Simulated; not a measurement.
Computed results, one entry a study.

**Lattice dynamics of CaHfSe3 (model cell, started as cubic perovskite with Hf in the octahedra)**

It takes space group Pm-3m (No. 221, cubic). Conventional cell: a = 5.075 Å, b = 5.075 Å, c = 5.075 Å, α = 90.00°, β = 90.00°, γ = 90.00°. Nearest to Ca lie 12 Se at 3.59 Å. Nearest to Hf lie 6 Se at 2.54 Å. Se has 2 Hf at 2.54 Å and 4 Ca at 3.59 Å nearest. Farther neighbours and most contacts between anions are not listed.

```xyz
5
Lattice="5.0746 0.0000 0.0000 0.0000 5.0746 0.0000 0.0000 0.0000 5.0746" Properties=species:S:1:pos:R:3 pbc="T T T"
Ca    0.0000    0.0000    0.0000
Hf    2.5373    2.5373    2.5373
Se    2.5373    2.5373    0.0000
Se    2.5373    0.0000    2.5373
Se    0.0000    2.5373    2.5373
```

| Item | Value |
| --- | --- |
| method | DFT LDA, scalar-relativistic, plane waves, PAW; PAW set soft_1 |
| program | unnamed code |
| settings of one run | cutoff 420 eV, 8×8×8 k-mesh, 2×2×2 q-mesh, Methfessel-Paxton occupations, smearing width 0.2 eV, PAW set soft 1 |
| cost | 5 runs, 12 min in all on 4 threads of Arm Neoverse V2, shared host (the runs of this entry) |
| notes | The structure was built from a prototype and need not be the compound’s stable phase. The program’s warnings: vibrations at or below zero. With no gap, or one that is small against the smearing, the frequencies hang on the k mesh and the smearing, most of all near Kohn anomalies. A semilocal functional can close a gap that the real compound would have, so the metallic treatment may be an artefact of the level. Spin-orbit coupling is left out, which can matter for the heavy elements here. The PAW files were made for PBE and serve the other functionals too. The starting cell was built on a prototype and not taken from a measurement, so the phase need not exist. These are harmonic frequencies at zero temperature: anharmonic shifts, linewidths and thermal expansion are left out. |
| space group after relaxation (within 0.01 Å) | Pm-3m |
| volume per atom | 26.1 Å³ |
| electronic character | no gap on this mesh |
| highest optical mode at the zone centre (no LO-TO term) | 250 cm⁻¹ |
| lowest optical zone-centre mode | -119 cm⁻¹ |
| lowest mode on the q mesh (acoustic modes at Γ apart) | -119 cm⁻¹ |
| highest frequency on the path or at a solved wavevector | 302 cm⁻¹ |
| imaginary modes on the 2×2×2 q mesh | yes |

Modes are clearly imaginary (beyond 10i cm⁻¹) at 4 of the 4 irreducible wavevectors, most at Γ (118.7i cm⁻¹), so this structure is not a minimum of the energy. The optical modes at Γ span -119 to 250 cm⁻¹ (negative means imaginary).

[Logs are printed without paths, hosts, clocks, repeated set-up lines and the standing remarks that a program may print on its own settings, such as how far it seeks lower states.]

[Hosts, paths, dates, database ids (printed as entryN), source tags and the programs' standing remarks are cut or masked in the printed files.]
